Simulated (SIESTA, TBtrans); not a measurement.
# 3 layers of Ni in Cu(111), on the host's in-plane sites (relaxed at zero bias, lead layers held): electron transport

Aim: how much does the transmission of 3 layers of Ni in Cu(111), on the host's in-plane sites (relaxed at zero bias, lead layers held) hang on the level of theory, and what does each level cost? The current runs along the third cell vector; the first and last atoms are layers of the leads.

Method: PBE, numerical atomic orbitals (DZP), PseudoDojo norm-conserving files converted to PSML; other levels are named step by step, in the first sound run; inputs show where later runs differ, in SIESTA 5.4.2 and TBtrans 5.4.2.

In doubt: a PseudoDojo file used here is known to give poor structures and forces, which bears on pressures, cells, forces and phonons.

## (1) Set-up

The cell holds 15 atoms: 12 Cu and 3 Ni. Cell: a = 2.574 Å, b = 2.574 Å, c = 30.920 Å, α = 90.0°, β = 90.0°, γ = 60.0°. Regions: left electrode layer, 3 atoms (3 Cu); scattering region, 9 atoms (6 Cu and 3 Ni); right electrode layer, 3 atoms (3 Cu). The structure's axis is c.

## (2) Relaxing the channel

The cell was put together by a script, and a conductance hangs on how the channel binds, so the channel relaxes first, in a cell of fixed length. The input lists the atoms that are held; the electrode layers are among them, since they must match the electrode run.

Contents of RELAX.fdf:

```
SystemLabel RELAX
NumberOfAtoms 15
NumberOfSpecies 2
%block ChemicalSpeciesLabel
  1 29 Cu
  2 28 Ni
%endblock ChemicalSpeciesLabel
LatticeConstant 1.0 Ang
%block LatticeVectors
  2.573869 0.000000 0.000000
  1.286934 2.229036 0.000000
  0.000000 0.000000 30.920117
%endblock LatticeVectors
AtomicCoordinatesFormat Ang
%block AtomicCoordinatesAndAtomicSpecies
  0.000000 0.000000 1.050777 1
  1.286934 0.743012 3.152332 1
  2.573869 1.486024 5.253887 1
  0.000000 0.000000 7.355442 1
  1.286934 0.743012 9.456997 1
  2.573869 1.486024 11.558552 1
  0.000000 0.000000 13.559573 2
  1.286934 0.743012 15.460058 2
  2.573869 1.486024 17.360544 2
  0.000000 0.000000 19.361564 1
  1.286934 0.743012 21.463119 1
  2.573869 1.486024 23.564674 1
  0.000000 0.000000 25.666229 1
  1.286934 0.743012 27.767784 1
  2.573869 1.486024 29.869339 1
%endblock AtomicCoordinatesAndAtomicSpecies
%block DM.InitSpin
  7 0.70
  8 0.70
  9 0.70
%endblock DM.InitSpin
XC.Functional GGA
XC.Authors PBE
PAO.BasisSize DZP
PAO.EnergyShift 0.01 Ry
PAO.SplitNorm 0.15
Mesh.Cutoff 200 Ry
ElectronicTemperature 1200 K
Spin polarized
MaxSCFIterations 100
SCF.MustConverge false
SCF.DM.Tolerance 0.001
SCF.H.Tolerance 0.01 eV
SCF.Mixer.Method Pulay
SCF.Mixer.Weight 0.1
SCF.Mixer.History 8
WriteMullikenPop 1
%block kgrid.MonkhorstPack
  4 0 0 0.0
  0 4 0 0.0
  0 0 1 0.0
%endblock kgrid.MonkhorstPack
Diag.ParallelOverK true
MD.TypeOfRun Broyden
MD.Steps 14
MD.MaxForceTol 0.1 eV/Ang
MD.MaxDispl 0.15 Ang
Geometry.Must.Converge false
WriteForces true
WriteMDXmol true
%block Geometry.Constraints
  atom [1 -- 3]
  atom [13 -- 15]
%endblock Geometry.Constraints
```

Launch:

```bash
$ OMP_NUM_THREADS=1 mpirun -n 4 siesta RELAX.fdf > relax.out
```

The program printed:

```text
[set-up: chosen lines alone; mixer, timer, moment and ruler lines and repeats of a warning are left out throughout]
                           *  WELCOME TO SIESTA  *
reinit: Reading from file RELAX.fdf
reinit: System Label: RELAX
Semicore shell(s) with  8 electrons included in the valence for Cu
Semicore shell(s) with  8 electrons included in the valence for Ni
%block PAO.Basis                 # Define Basis set
# WARNING: This information might be incomplete!
Cu                    5                    # Species label, number of l-shells
 n=3   0   1                         # n, l, Nzeta
   2.152
   1.000
 n=4   0   2                         # n, l, Nzeta
   6.292      4.520
   1.000      1.000
 n=3   1   1                         # n, l, Nzeta
   2.384
   1.000
 n=4   1   1                         # n, l, Nzeta
   6.292
   1.000
 n=3   2   2                         # n, l, Nzeta
   4.057      2.474
   1.000      1.000
Ni                    5                    # Species label, number of l-shells
 n=3   0   1                         # n, l, Nzeta
   2.208
   1.000
 n=4   0   2                         # n, l, Nzeta
   6.167      4.453
   1.000      1.000
 n=3   1   1                         # n, l, Nzeta
   2.442
   1.000
 n=4   1   1                         # n, l, Nzeta
   6.167
   1.000
 n=3   2   2                         # n, l, Nzeta
   3.774      2.322
   1.000      1.000
%endblock PAO.Basis
siesta: System type = bulk
initatomlists: Number of atoms, orbitals, and projectors:     15   285   270
redata: Spin configuration                          = collinear
redata: Mesh Cutoff                                 =   200.0000 Ry
redata: Max. number of SCF Iter                     =      100
Total number of electrons:   282.000000
siesta: k-grid: Number of k-points = 11
  [ 1 -- 3 ]
  [ 13 -- 15 ]
                        Begin Broyden opt. move =      0
Attempting to read DM from file... Failed...
InitMesh: MESH = 20 x 20 x 270 = 108000
InitMesh: Mesh cutoff (required, used) =   200.000   210.740 Ry
[...]
iscf     Eharris(eV)        E_KS(eV)     FreeEng(eV)     dDmax    Ef(eV) dHmax(eV)
   scf:    1   -70324.833723   -73850.602059   -73851.437739  1.294076  3.441091445.838719
   scf:    2   456182.441170    92330.215228    92330.002228 33.554043  6.004792**********
   scf:    3  -114014.176590   -65685.268471   -65685.612630 33.935662  4.182030**********
   scf:    4   -74473.603049   -75494.399737   -75494.902134  1.128406  1.056982 61.139350
   scf:    5   -75464.159577   -75531.542755   -75531.938654  0.201452  0.210681 49.009608
   scf:    6   -75004.838561   -75391.232224   -75391.648546  0.112685 -0.157726132.853239
   scf:    7   -75324.807290   -75448.704474   -75449.075683  0.128733 -0.668270158.066669
   scf:    8   -75628.614861   -75579.027039   -75579.356414  0.198712 -1.007682 39.135584
   scf:    9   -75506.996205   -75573.018128   -75573.389071  0.077110 -1.282939 50.179331
   scf:   10   -75590.289651   -75583.584909   -75583.951220  0.034901 -1.317637 33.378240
   scf:   11   -75592.932201   -75592.238726   -75592.588706  0.035857 -1.312626  1.807425
   scf:   12   -75592.266601   -75592.267755   -75592.616778  0.003046 -1.340825  1.679885
[... 252 or more further cycles, with the geometry moves between them ...]
   scf:   12   -75590.802003   -75592.339015   -75592.687765  0.075275 -1.451475  2.289584
   scf:   13   -75592.327552   -75592.362693   -75592.712980  0.005626 -1.456369  0.986667
   scf:   14   -75592.381159   -75592.377497   -75592.727488  0.003030 -1.451852  0.681143
   scf:   15   -75592.378628   -75592.378592   -75592.728544  0.000920 -1.450422  0.607435
   scf:   16   -75592.382493   -75592.381333   -75592.731551  0.000843 -1.449527  0.272819
   scf:   17   -75592.381741   -75592.381638   -75592.731952  0.000285 -1.449435  0.109940
   scf:   18   -75592.381606   -75592.381657   -75592.732013  0.000233 -1.449604  0.012186
   scf:   19   -75592.381670   -75592.381666   -75592.732016  0.000057 -1.449585  0.012567
   scf:   20   -75592.381686   -75592.381676   -75592.732019  0.000092 -1.449624  0.012147
   scf:   21   -75592.381748   -75592.381712   -75592.732024  0.000358 -1.449709  0.013087
   scf:   22   -75592.381750   -75592.381731   -75592.732025  0.000118 -1.449742  0.012529
   scf:   23   -75592.381766   -75592.381749   -75592.732027  0.000147 -1.449798  0.009674
SCF Convergence by DM+H criterion
max |DM_out - DM_in|         :     0.0001472681
max |H_out - H_in|      (eV) :     0.0096736219
SCF cycle converged after 23 iterations
[...]
siesta: E_KS(eV) =           -75592.3817
[...]
Max    0.054535    constrained
[...]
outcoor: Relaxed atomic coordinates (Ang):
[...]
siesta: Final energy (eV):
siesta:  Band Struct. =  -10404.414280
siesta:       Kinetic =   34848.774684
siesta:       Hartree =   22469.628032
siesta:         Edftu =       0.000000
siesta:       Eso     =       0.000000
siesta:    Ext. field =       0.000000
siesta:         Exch. =   -8886.497924
siesta:         Corr. =    -473.886386
siesta:     Bulk bias =       0.000000
siesta:   Exch.-corr. =   -9360.384311
siesta:  Ion-electron =  -80509.628547
siesta:       Ion-ion =  -43040.771607
siesta:       Ekinion =       0.000000
siesta: D3 dispersion =       0.000000
siesta:         Total =  -75592.381749
siesta:         Fermi =      -1.449798
siesta: Atomic forces (eV/Ang):
siesta:      1    0.000072    0.000041    0.018034
siesta:      2    0.001941    0.001120    0.006801
siesta:      3   -0.001893   -0.001093   -0.224975
siesta:      4    0.001313    0.000758    0.027282
siesta:      5   -0.001138   -0.000655    0.054535
siesta:      6   -0.000205   -0.000120    0.016234
siesta:      7    0.000667    0.000385   -0.035953
siesta:      8   -0.000580   -0.000331   -0.011273
siesta:      9   -0.000951   -0.000541    0.026094
siesta:     10   -0.001273   -0.000745    0.025327
siesta:     11    0.000841    0.000488   -0.032600
siesta:     12    0.000544    0.000312   -0.025486
siesta:     13   -0.000488   -0.000281    0.200532
siesta:     14    0.001983    0.001144   -0.004757
siesta:     15   -0.001936   -0.001117   -0.027358
siesta: ----------------------------------------
siesta:    Tot   -0.001105   -0.000636    0.012437
[...]
WARNING: BASIS_ENTHALPY and BASIS_HARRIS_ENTHALPY files are deprecated. They will be removed in future releases.
[...]
Mulliken Atomic Populations:
Atom #   charge [q] valence [e]      Sz [e]  Species
     1    -0.000756   19.000756    0.000790  Cu
     2     0.004070   18.995930    0.002187  Cu
     3    -0.000891   19.000891   -0.001904  Cu
     4    -0.004388   19.004388    0.003094  Cu
     5     0.004095   18.995905    0.007575  Cu
     6    -0.111550   19.111550   -0.028431  Cu
     7     0.112780   17.887220    0.399845  Ni
     8    -0.007409   18.007409    0.588649  Ni
     9     0.113253   17.886747    0.397408  Ni
    10    -0.112451   19.112451   -0.028175  Cu
    11     0.004590   18.995410    0.007572  Cu
    12    -0.003730   19.003730    0.003155  Cu
    13    -0.001896   19.001896   -0.001903  Cu
    14     0.004121   18.995879    0.002169  Cu
    15     0.000163   18.999837    0.000803  Cu
-------------------------------------------
 Total    -0.000000                1.352833
[...]
Job completed
Job completed
```

The job ended after 3.9 min (4 MPI ranks of AMD EPYC 7R13 (Zen 3), shared host; peak memory 0.87 GiB).

Relaxation path:

```csv
step,energy less that of the first step (eV)
1,0.0000
2,-0.0056
3,-0.0361
4,-0.0435
5,-0.0510
6,-0.0375
7,-0.0472
8,-0.0506
9,-0.0570
10,-0.0666
11,-0.0697
```

The atoms that moved most (Å):

```csv
atom,dx,dy,dz,length
Cu6,-0.001,-0.001,-0.164,0.164
Cu10,-0.001,-0.001,0.151,0.151
Cu5,0.002,0.001,-0.134,0.134
Cu11,0.001,0.001,0.124,0.124
Ni7,0.000,0.000,-0.094,0.094
Ni9,0.000,0.000,0.087,0.087
Cu4,0.000,0.000,-0.073,0.073
Cu12,-0.001,-0.001,0.068,0.068
```

The relaxed structure:

```cif
data_structure
_symmetry_space_group_name_H-M 'P 1'
_symmetry_Int_Tables_number 1
_cell_length_a 2.5739
_cell_length_b 2.5739
_cell_length_c 30.9201
_cell_angle_alpha 90.000
_cell_angle_beta 90.000
_cell_angle_gamma 60.000
_cell_volume 177.40
loop_
_atom_site_label
_atom_site_type_symbol
_atom_site_fract_x
_atom_site_fract_y
_atom_site_fract_z
_atom_site_occupancy
Cu1 Cu 0.00000 0.00000 0.03398 1
Cu2 Cu 0.33333 0.33333 0.10195 1
Cu3 Cu 0.66667 0.66667 0.16992 1
Cu4 Cu 0.00012 0.00012 0.23553 1
Cu5 Cu 0.33379 0.33379 0.30151 1
Cu6 Cu 0.66633 0.66633 0.36852 1
Ni7 Ni 0.99988 0.99988 0.43548 1
Ni8 Ni 0.33334 0.33334 0.49990 1
Ni9 Ni 0.66663 0.66663 0.56429 1
Cu10 Cu 0.99971 0.99971 0.63106 1
Cu11 Cu 0.33358 0.33358 0.69815 1
Cu12 Cu 0.66644 0.66644 0.76432 1
Cu13 Cu 0.00000 0.00000 0.83008 1
Cu14 Cu 0.33333 0.33333 0.89805 1
Cu15 Cu 0.66667 0.66667 0.96602 1
```

This step gave:

* free energy: -75592.7320 eV
* Fermi energy: -1.450 eV
* orbitals: 285
* largest force component on a free atom: 0.05454 eV/Å
* geometry steps: 12

Mulliken moment by atom:

```csv
atom,Mulliken moment (μB)
Cu1,0.001
Cu2,0.002
Cu3,-0.002
Cu4,0.003
Cu5,0.008
Cu6,-0.028
Ni7,0.400
Ni8,0.589
Ni9,0.397
Cu10,-0.028
Cu11,0.007
Cu12,0.003
Cu13,-0.002
Cu14,0.002
Cu15,0.000
```

The path lists 11 of the run's 12 geometries; the energy of the last one is missing from the table. From the first geometry to the last the energy changes by -0.0729 eV.

## (3) Bulk run of the lead

This step: PBE, numerical atomic orbitals (DZP), PseudoDojo norm-conserving files converted to PSML; periodic bulk run (SIESTA 5.4.2).

System of this step: principal layer of the lead. The cell holds 3 atoms: 3 Cu. Cell: a = 2.574 Å, b = 2.574 Å, c = 6.305 Å, α = 90.0°, β = 90.0°, γ = 60.0°. The structure's axis is c.

The half-infinite leads enter through self-energies, which come from the Hamiltonian of one bulk principal layer. This run also gives the lead's Fermi level, to which the junction is matched.

Contents of ELEC.fdf:

```
SystemLabel ELEC
NumberOfAtoms 3
NumberOfSpecies 2
%block ChemicalSpeciesLabel
  1 29 Cu
  2 28 Ni
%endblock ChemicalSpeciesLabel
LatticeConstant 1.0 Ang
%block LatticeVectors
  2.573869 0.000000 0.000000
  1.286934 2.229036 0.000000
  0.000000 0.000000 6.304665
%endblock LatticeVectors
AtomicCoordinatesFormat Ang
%block AtomicCoordinatesAndAtomicSpecies
  0.000000 0.000000 1.050777 1
  1.286934 0.743012 3.152332 1
  2.573869 1.486024 5.253887 1
%endblock AtomicCoordinatesAndAtomicSpecies
%block DM.InitSpin
%endblock DM.InitSpin
XC.Functional GGA
XC.Authors PBE
PAO.BasisSize DZP
PAO.EnergyShift 0.01 Ry
PAO.SplitNorm 0.15
Mesh.Cutoff 300 Ry
ElectronicTemperature 300 K
Spin polarized
MaxSCFIterations 200
SCF.MustConverge true
SCF.DM.Tolerance 0.0001
SCF.H.Tolerance 0.001 eV
SCF.Mixer.Method Pulay
SCF.Mixer.Weight 0.05
SCF.Mixer.History 10
WriteMullikenPop 1
%block kgrid.MonkhorstPack
  10 0 0 0.0
  0 10 0 0.0
  0 0 16 0.0
%endblock kgrid.MonkhorstPack
Diag.ParallelOverK true
TS.HS.Save true
TS.DE.Save true
```

Launch:

```bash
$ OMP_NUM_THREADS=1 mpirun -n 4 siesta ELEC.fdf > periodic.lead.out
```

The program printed:

```text
[set-up: chosen lines alone; mixer, timer, moment and ruler lines and repeats of a warning are left out throughout]
                           *  WELCOME TO SIESTA  *
reinit: Reading from file ELEC.fdf
*** WARNING:  FDF module: fdf_read: block DM.InitSpin is empty...
reinit: System Label: ELEC
Semicore shell(s) with  8 electrons included in the valence for Cu
Semicore shell(s) with  8 electrons included in the valence for Ni
%block PAO.Basis                 # Define Basis set
# WARNING: This information might be incomplete!
Cu                    5                    # Species label, number of l-shells
 n=3   0   1                         # n, l, Nzeta
   2.152
   1.000
 n=4   0   2                         # n, l, Nzeta
   6.292      4.520
   1.000      1.000
 n=3   1   1                         # n, l, Nzeta
   2.384
   1.000
 n=4   1   1                         # n, l, Nzeta
   6.292
   1.000
 n=3   2   2                         # n, l, Nzeta
   4.057      2.474
   1.000      1.000
Ni                    5                    # Species label, number of l-shells
 n=3   0   1                         # n, l, Nzeta
   2.208
   1.000
 n=4   0   2                         # n, l, Nzeta
   6.167      4.453
   1.000      1.000
 n=3   1   1                         # n, l, Nzeta
   2.442
   1.000
 n=4   1   1                         # n, l, Nzeta
   6.167
   1.000
 n=3   2   2                         # n, l, Nzeta
   3.774      2.322
   1.000      1.000
%endblock PAO.Basis
siesta: System type = bulk
initatomlists: Number of atoms, orbitals, and projectors:      3    57    54
redata: Spin configuration                          = collinear
redata: Mesh Cutoff                                 =   300.0000 Ry
redata: Max. number of SCF Iter                     =      200
Total number of electrons:    57.000000
siesta: k-grid: Number of k-points = 860
Attempting to read DM from file... Failed...
InitMesh: MESH = 24 x 24 x 72 = 41472
InitMesh: Mesh cutoff (required, used) =   300.000   320.398 Ry
[...]
iscf     Eharris(eV)        E_KS(eV)     FreeEng(eV)     dDmax    Ef(eV) dHmax(eV)
   scf:    1   -15344.131937   -15433.377579   -15433.385289  0.926016  3.752233 26.736284
   scf:    2   -15457.492675   -15445.823510   -15445.830769  0.179267  2.918923 22.424273
   scf:    3   -15483.107431   -15474.978180   -15474.980257  0.620918 -0.849146  0.224823
   scf:    4   -15474.995008   -15474.990156   -15474.992374  0.011555 -0.817094  0.262112
   scf:    5   -15474.980132   -15474.987189   -15474.989606  0.035283 -0.986134  0.273293
   scf:    6   -15474.995264   -15474.992287   -15474.994626  0.008170 -0.992355  0.074581
   scf:    7   -15474.987157   -15474.990872   -15474.993134  0.004071 -1.040005  0.177979
   scf:    8   -15474.993247   -15474.992579   -15474.994893  0.002868 -1.014231  0.011071
mix: Pulay -- inversion failed, > SVD [rank/size] 4 / 7
   scf:    9   -15474.992582   -15474.992583   -15474.994900  0.000434 -1.014512  0.002954
   scf:   10   -15474.992582   -15474.992583   -15474.994900  0.000012 -1.014362  0.002208
   scf:   11   -15474.992583   -15474.992583   -15474.994900  0.000012 -1.014256  0.002043
   scf:   12   -15474.992583   -15474.992583   -15474.994900  0.000155 -1.012719  0.000623
   scf:   13   -15474.992583   -15474.992584   -15474.994899  0.000139 -1.013174  0.003967
   scf:   14   -15474.992582   -15474.992583   -15474.994900  0.000084 -1.012782  0.000613
SCF Convergence by DM+H criterion
max |DM_out - DM_in|         :     0.0000837442
max |H_out - H_in|      (eV) :     0.0006125288
SCF cycle converged after 14 iterations
[...]
siesta: E_KS(eV) =           -15474.9926
[...]
Max    0.000018    constrained
[...]
siesta: Final energy (eV):
siesta:  Band Struct. =   -2094.278772
siesta:       Kinetic =    7095.399719
siesta:       Hartree =    4651.621740
siesta:         Edftu =       0.000000
siesta:       Eso     =       0.000000
siesta:    Ext. field =       0.000000
siesta:         Exch. =   -1806.922400
siesta:         Corr. =     -95.827508
siesta:     Bulk bias =       0.000000
siesta:   Exch.-corr. =   -1902.749908
siesta:  Ion-electron =  -16525.359788
siesta:       Ion-ion =   -8793.904346
siesta:       Ekinion =       0.000000
siesta: D3 dispersion =       0.000000
siesta:         Total =  -15474.992583
siesta:         Fermi =      -1.012782
[...]
WARNING: BASIS_ENTHALPY and BASIS_HARRIS_ENTHALPY files are deprecated. They will be removed in future releases.
[...]
Mulliken Atomic Populations:
Atom #   charge [q] valence [e]      Sz [e]  Species
     1    -0.000000   19.000000    0.000000  Cu
     2     0.000000   19.000000    0.000000  Cu
     3    -0.000000   19.000000    0.000000  Cu
-------------------------------------------
 Total    -0.000000                0.000000
[...]
Job completed
Job completed
```

Elapsed: 21 s, on 4 MPI ranks; peak memory 0.72 GiB.

This step gave:

| Property | Result |
| --- | --- |
| free energy | -15474.9949 eV |
| Fermi energy | -1.013 eV |
| orbitals | 57 |
| largest coupling past the next principal layer | 0 eV |

The Mulliken moment vanishes on all atoms.

SIESTA lists orbital radii in bohr. The longest on the lead's atoms, 6.29 bohr, is 3.33 Å, so two such orbitals overlap up to 6.66 Å; the nearest atoms of layers two apart are 8.54 Å apart. The projectors of the pseudopotentials let the Hamiltonian reach a little farther than the overlap.

A principal layer may touch only the next one. The stored Hamiltonian has no element past the next layer.

(Continued in part 2 of 3.)

[Logs are printed without paths, hosts, clocks, repeated set-up lines and the standing remarks that a program may print on its own settings, such as how far it seeks lower states.]

[Hosts, paths, dates, database ids (printed as entryN), source tags and the programs' standing remarks are cut or masked in the printed files.]

[The hand estimate by Mott's formula is printed only where it lies within 25 % of the full integral.]
